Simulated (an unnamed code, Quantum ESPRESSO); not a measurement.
## (Ga1-xAlx)2O3 corundum: cell size against composition

Does the cell follow a straight line between the end members?

Calculated with the unnamed code, PBEsol, PAW files of the set soft_1, cutoff 600 eV, Fermi–Dirac smearing 0.02 eV, k-mesh 6×6×6, no spin polarisation, no spin-orbit coupling in one row; meshes follow the cell at fixed spacing.

Each composition is one ordered cell of the corundum structure with 4 sites to fill (x is the share of Al on the Ga sites), chosen so that its near-neighbour pairs are as close to random as the cell allows, with cell and atoms relaxed. The cell at x = 0.5: a = 5.2352 Å, b = 5.2352 Å, c = 5.2352 Å, α = 55.69°, β = 55.69°, γ = 55.69°.

```
atom       x       y       z
  Ga  0.1454  0.1454  0.1454
  Ga  0.3546  0.3546  0.3546
  Al  0.8531  0.8531  0.8531
  Al  0.6469  0.6469  0.6469
   O  0.0437  0.4563  0.7500
   O  0.7500  0.0437  0.4563
   O  0.4563  0.7500  0.0437
   O  0.9340  0.5660  0.2500
   O  0.2500  0.9340  0.5660
   O  0.5660  0.2500  0.9340
```

| x | formula | space group | volume for each atom (Å³) |
| --- | --- | --- | --- |
| 0 | Ga2O3 | R-3c | 9.710 |
| 0.5 | AlGaO3 | R32 | 9.132 |
| 0.75 | Al3GaO6 | R3 | 8.835 |
| 1 | Al2O3 | R-3c | 8.559 |

**Question.** Fit the trend and give the value at x = 0.25, a row left out above.

The law is y = (1 − x) y0 + x y1 − b x(1 − x). With w = x(1 − x) and δ the distance of each inner row from the straight line, b = −Σδw/Σw².

| x | w | δ |
| --- | --- | --- |
| 0.5 | 0.2500 | −0.003 |
| 0.75 | 0.1875 | −0.012 |

Σδw = −0.002828 and Σw² = 0.09766, so b = 0.029 Å³. At x = 0.25 the law gives 9.417 Å³. The run itself gives 9.410 Å³, so the estimate misses by 0.007 Å³; the fitted rows themselves lie up to 0.006 Å³ off the law.

At x = 0.5 the bowing term is 0.08 % of the value there, against 11.9 % between the ends, so the straight line holds well.

At least one end member isn't in its most stable structure here.

One small ordered cell stands for each composition, so a random alloy may differ.

The same fit over all rows at other levels or in other programs gives b = 0.035 Å³ with PBEsol (Quantum ESPRESSO, GBRV).

Measured cost of this study's runs, whether or not they are used above (PBEsol, 10 atoms), on shared hosts:

| program | run | formula | k-mesh | cutoff | hardware | wall time |
| --- | --- | --- | --- | --- | --- | --- |
| unnamed code | cell relaxation and bands | Ga2O3 | 6×6×6 | 600 eV | 4 threads of AMD EPYC 9B14 (Zen 4) | 18 s |
| unnamed code | cell relaxation and bands | AlGa3O6 | 6×6×6 | 600 eV | 4 threads of Arm Neoverse V1 | 63 s |
| unnamed code | cell relaxation and bands | AlGaO3 | 6×6×6 | 600 eV | 4 threads of Arm Neoverse V1 | 44 s |
| unnamed code | cell relaxation and bands | Al3GaO6 | 7×7×7 | 600 eV | 4 threads of Arm Neoverse V2 | 65 s |
| unnamed code | cell relaxation and bands | Al2O3 | 7×7×7 | 600 eV | 4 threads of Arm Neoverse N1 | 34 s |

[Logs are printed without paths, hosts, clocks, repeated set-up lines and the standing remarks that a program may print on its own settings, such as how far it seeks lower states.]

[This study's Quantum ESPRESSO runs used version 7.5.]
